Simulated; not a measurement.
# The 1T-IrO2 monolayer under a gate

How does the 1T-IrO2 monolayer take up charge from its gate?

Program: an electronic-structure code. Level of theory: plane-wave DFT, PBE-D3(BJ), built-in PAW, in the first sound run; inputs show where later runs differ. Results are calculated unless marked as measured.

**1. Set-up**

The cell holds 3 atoms: 2 O and 1 Ir. Cell: a = 2.810 Å, b = 2.810 Å, c = 35.361 Å, α = 90.0°, β = 90.0°, γ = 120.0°. Vacuum lies along c.

**2. Relaxation**

The starting cell is a guess, so the in-plane lattice and the atoms are relaxed first, with the slab cut off from its images along the normal.

Contents of input.yaml:

```yaml
crystal:
  lattice:
    - [2.809607, 0.0, 0.0]
    - [-1.4048035, 2.4331910367, 0.0]
    - [0.0, 0.0, 35.3608367219]
  atoms:
    - { symbol: O, position: [0.6666666667, 0.3333333333, 0.4694459051] }
    - { symbol: Ir, position: [0.0, 0.0, 0.5], spin: 1.0 }
    - { symbol: O, position: [0.3333333333, 0.6666666667, 0.5305540949] }
  periodic: [true, true, false]
magnetization:
  spin_polarized: true
kpoints:
  mp_grid: { grid: [12, 12, 1] }
hamiltonian:
  xc: pbe
  dispersion: d3bj
scf:
  occupations: { method: fermi_dirac, width: 0.05 }
  convergence: { dr2_threshold: 1.0e-09 }
relax:
  f_tol: 0.004
  max_steps: 90
  cell: {}
output:
  write_potential: true
  write_density: true
  volumetric_format: npy
```

On the command line:

```console
$ dft run input.yaml --threads 4 --pin off --max-ram 6144MiB --backend cpu --events-out ev --progress --plain --runs-dir out
```

The runs that follow: gated layer, added electrons 0, start network; gated layer, added electrons 0.5×10¹³ per cm², start atoms; gated layer, added electrons -0.5×10¹³ per cm², start atoms; gated layer, added electrons 2×10¹³ per cm², start atoms; gated layer, added electrons -2×10¹³ per cm², start atoms; gated layer, added electrons 6×10¹³ per cm²; gated layer, added electrons -6×10¹³ per cm²; the series together; the same run with other settings: hamiltonian.dispersion = "d4"; varying the input. Settings of the main run: cutoff 420 eV, 42×42×1 k-mesh, Fermi-Dirac occupations, smearing width 0.05 eV, 1 layers, stack 1T-IrO2 monolayer, gates one, above, added electrons 0, PAW set soft 2, distance from the layer to a gate 5 Å.

**Question.** What will these runs give for the gate voltage at 6×10¹³ holes per cm²?

Putting 6×10¹³ holes per cm² on the layer takes -4.85 V on the gate; how far the Fermi level moves against the bands is taken for single layers without spin and with an even electron count alone. Few carriers sample few k-points, so the slopes at the lowest densities depend on the mesh and on the temperature. The gates are charged sheets behind model barriers, not atoms.

- gap with uncharged gates: none
- gate voltage at 6×10¹³ holes per cm²: -4.85 V
- gate voltage at 6×10¹³ electrons per cm²: +4.78 V
- total capacitance near 4×10¹³ holes per cm²: 1.98 µF/cm²

The first relaxation ran with spin and lost its moment, and the later runs have none; other magnetic states were not tried. Spin-orbit coupling is left out, which matters for the bands of elements this heavy.

Measured cost of this study's runs, whether or not they are used above (IrO2, 3 atoms, cutoff 420 eV), all on 4 threads of Intel Xeon Platinum 8488C (Sapphire Rapids), shared host:

| run | level | charge | k-mesh | wall time |
| --- | --- | --- | --- | --- |
| cell relaxation | PBE-D3(BJ), spin-polarised | 0 | 12×12×1 | 35 s |
| SCF, bands and DOS | PBE-D3(BJ) | 0 | 42×42×1 | 25 s |
| SCF | PBE-D3(BJ) | -0.004258 | 42×42×1 | 24 s |
| SCF | PBE-D3(BJ) | +0.004258 | 42×42×1 | 25 s |
| SCF | PBE-D3(BJ) | -0.01703 | 42×42×1 | 27 s |
| SCF | PBE-D3(BJ) | +0.01703 | 42×42×1 | 24 s |
| SCF, bands and DOS | PBE-D3(BJ) | -0.051091 | 42×42×1 | 26 s |
| SCF, bands and DOS | PBE-D3(BJ) | +0.051091 | 42×42×1 | 31 s |
| SCF (altered settings) | PBE-D3(BJ) | -0.004258 | 42×42×1 | 24 s |

[Logs are printed without paths, hosts, clocks, repeated set-up lines and the standing remarks that a program may print on its own settings, such as how far it seeks lower states.]

[Hosts, paths, dates, database ids (printed as entryN), source tags and the programs' standing remarks are cut or masked in the printed files.]

[Maps of the electrostatic potential energy from the program leave out the sawtooth potential of an applied field or a dipole correction, so their vacuum need not be flat; planar profiles and work functions include it.]
